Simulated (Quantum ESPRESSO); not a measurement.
# E(M) of MnAs

How stiff is the total moment of MnAs, and does E(M) have further minima?

Main program and level: Quantum ESPRESSO 7.5; PBE; plane waves with GBRV 1.5 PBE potentials, no spin-orbit coupling.

Report form: the programs' logs are mostly left out.

## (1) The starting structure

The structure is hexagonal, space group P6_3/mmc (No. 194). The conventional cell has a = 3.720 Å, b = 3.720 Å, c = 5.700 Å, α = 90.00°, β = 90.00°, γ = 120.00°. Nearest to Mn lie 6 As at 2.58 Å and 2 Mn at 2.85 Å. Nearest to As lie 6 Mn at 2.58 Å. Farther neighbours are not listed.

The lattice constants were typed from memory of published values and not checked against a source.

## (2) The free run

pw.in

```
&CONTROL
  calculation = 'scf'
  prefix = 'pwscf'
  outdir = './tmp'
  pseudo_dir = './pseudo'
  disk_io = 'nowf'
/
&SYSTEM
  ibrav = 0
  celldm(1) = 8
  nat = 4
  ntyp = 2
  ecutwfc = 40
  ecutrho = 280
  nbnd = 32
  occupations = 'smearing'
  smearing = 'fd'
  degauss = 0.00367493
  nspin = 2
  starting_magnetization(1) = 0.2333
  starting_magnetization(2) = 0
/
&ELECTRONS
  conv_thr = 8d-09
  electron_maxstep = 150
  mixing_beta = 0.3
/
ATOMIC_SPECIES
Mn     54.9380 mn_pbe_v1.5.uspp.F.UPF
As     74.9216 as_pbe_v1.uspp.F.UPF
CELL_PARAMETERS alat
   0.8787226479510    0.0000000000000    0.0000000000000
  -0.4393613239755    0.7609962536233    0.0000000000000
   0.0000000000000    0.0000000000000    1.3464298637959
ATOMIC_POSITIONS crystal
Mn      0.0000000000    0.0000000000    0.0000000000
Mn      0.0000000000    0.0000000000    0.5000000000
As      0.3333333300    0.6666666700    0.2500000000
As      0.6666666700    0.3333333300    0.7500000000
K_POINTS automatic
10 10 6 0 0 0
```

Command:

```console
OMP_NUM_THREADS=1 mpirun -n 4 pw.x -nk 4 -in pw.in > pw.out
```

Wall time 42 s (4 MPI ranks of Arm Neoverse V1, shared host); peak memory 0.48 GiB; 2.8 min of CPU time.

Spin moment in the atom's sphere by atom:

```
atom  spin moment in the atom's sphere (μB)
 Mn1                                   3.22
 Mn2                                   3.22
 As3                                  -0.13
 As4                                  -0.13
```

Read from the output:

- smearing term TS: 0.02323 eV
- magnetization: 6.399 μB
- absolute magnetization: 7.175 μB
- final state: ferromagnetic

## (3) Moment fixed at 0 μB

The two spin channels are filled to separate Fermi energies, so that the total moment meets the target. Half of the up one less the down one is the slope dE/dM.

Changes to pw.in since step 2:

```diff
@@ -14,3 +14,3 @@
   ecutrho = 280
-  nbnd = 32
+  nbnd = 33
   occupations = 'smearing'
@@ -19,4 +19,5 @@
   nspin = 2
-  starting_magnetization(1) = 0.2333
+  starting_magnetization(1) = 0.0117
   starting_magnetization(2) = 0
+  tot_magnetization = 0
 /
```

The job ended after 45 s (4 MPI ranks; peak memory 0.49 GiB; 3 min of CPU time).

Numbers from this step:

- magnetization: 0 μB
- absolute magnetization: 0.008 μB
- half the difference of the two Fermi energies: 0.1 meV
- largest moment: 0 μB

## (4) Moment fixed at 0.785 μB

Changes to pw.in since step 3:

```diff
@@ -19,5 +19,5 @@
   nspin = 2
-  starting_magnetization(1) = 0.0117
+  starting_magnetization(1) = 0.0262
   starting_magnetization(2) = 0
-  tot_magnetization = 0
+  tot_magnetization = 0.785
 /
```

The job ended after 62 s (4 MPI ranks; peak memory 0.49 GiB).

Spin moment in the atom's sphere by atom:

```
atom  spin moment in the atom's sphere (μB)
 Mn1                                  0.452
 Mn2                                  0.452
 As3                                 -0.043
 As4                                 -0.043
```

Read from the output:

```yaml
magnetization: 0.785 μB
absolute_magnetization: 1.103 μB
half_the_difference_of_the_two_fermi_energies: -171.8 meV
```

## (5) Moment fixed at 1.571 μB

Changes to pw.in since step 4:

```diff
@@ -14,3 +14,3 @@
   ecutrho = 280
-  nbnd = 33
+  nbnd = 34
   occupations = 'smearing'
@@ -19,5 +19,5 @@
   nspin = 2
-  starting_magnetization(1) = 0.0262
+  starting_magnetization(1) = 0.0524
   starting_magnetization(2) = 0
-  tot_magnetization = 0.785
+  tot_magnetization = 1.571
 /
```

It took 49 s on 4 MPI ranks; peak memory 0.49 GiB; 3.3 min of CPU time.

Read from the output:

```yaml
magnetization: 1.571 μB
absolute_magnetization: 2.176 μB
half_the_difference_of_the_two_fermi_energies: -291.2 meV
largest_moment: 0.9028 μB
```

## (6) All moments

The runs not shown differ in the target, the start and the number of states alone. The point at 6.40 μB is the free run, entered with slope zero.

Table of energy over the lowest by total spin moment:

```
total spin moment (μB a cell)  energy over the lowest (meV a cell)
                         0.00                                 1686
                         0.79                                 1615
                         1.57                                 1429
                         2.36                                 1171
                         3.14                                  878
                         3.93                                  583
                         4.71                                  308
                         5.50                                 93.7
                         6.28                                 1.56
                         6.40                                    0
                         7.07                                 74.5
                         7.85                                  407
                         8.64                                 1109
```

The dE/dM by total spin moment:

```
total spin moment (μB a cell)  dE/dM (meV/μB)
                         0.00           0.146
                         0.79            -172
                         1.57            -291
                         2.36            -360
                         3.14            -379
                         3.93            -365
                         4.71            -329
                         5.50            -198
                         6.28           -26.8
                         6.40               0
                         7.07             250
                         7.85             596
                         8.64            1140
```

Largest site moment against total spin moment:

```
total spin moment (μB a cell)  largest site moment (μB)
                         0.00                    2.3e-4
                         0.79                     0.452
                         1.57                     0.903
                         2.36                      1.33
                         3.14                      1.75
                         3.93                      2.15
                         4.71                      2.52
                         5.50                      2.88
                         6.28                      3.18
                         6.40                      3.22
                         7.07                      3.44
                         7.85                      3.67
                         8.64                      3.85
```

## (7) Results

* moment of the free run: 6.40 μB a cell
* energy at zero total moment: 1686 meV a cell over the lowest
* ΔE/ΔM² from the lowest point to 7.07 and to 5.50 μB: 166 and 115 meV/μB²

**Reading.** At zero total moment the site moments vanish, so the 1686 meV a cell is the energy of forming them. The points show one minimum alone. All runs start parallel; opposed orders may lie lower.

[Logs and program files are shortened in this print: banners, set-up blocks, solver, clock and traceback lines can be left out without a mark of their own.]

[Logs are printed without paths, hosts, clocks, repeated set-up lines and the standing remarks that a program may print on its own settings, such as how far it seeks lower states.]

[Hosts, paths, dates, database ids (printed as entryN), source tags and the programs' standing remarks are cut or masked in the printed files.]

[Where a cell is said to come from a database of computed structures, the database is the Materials Project.]
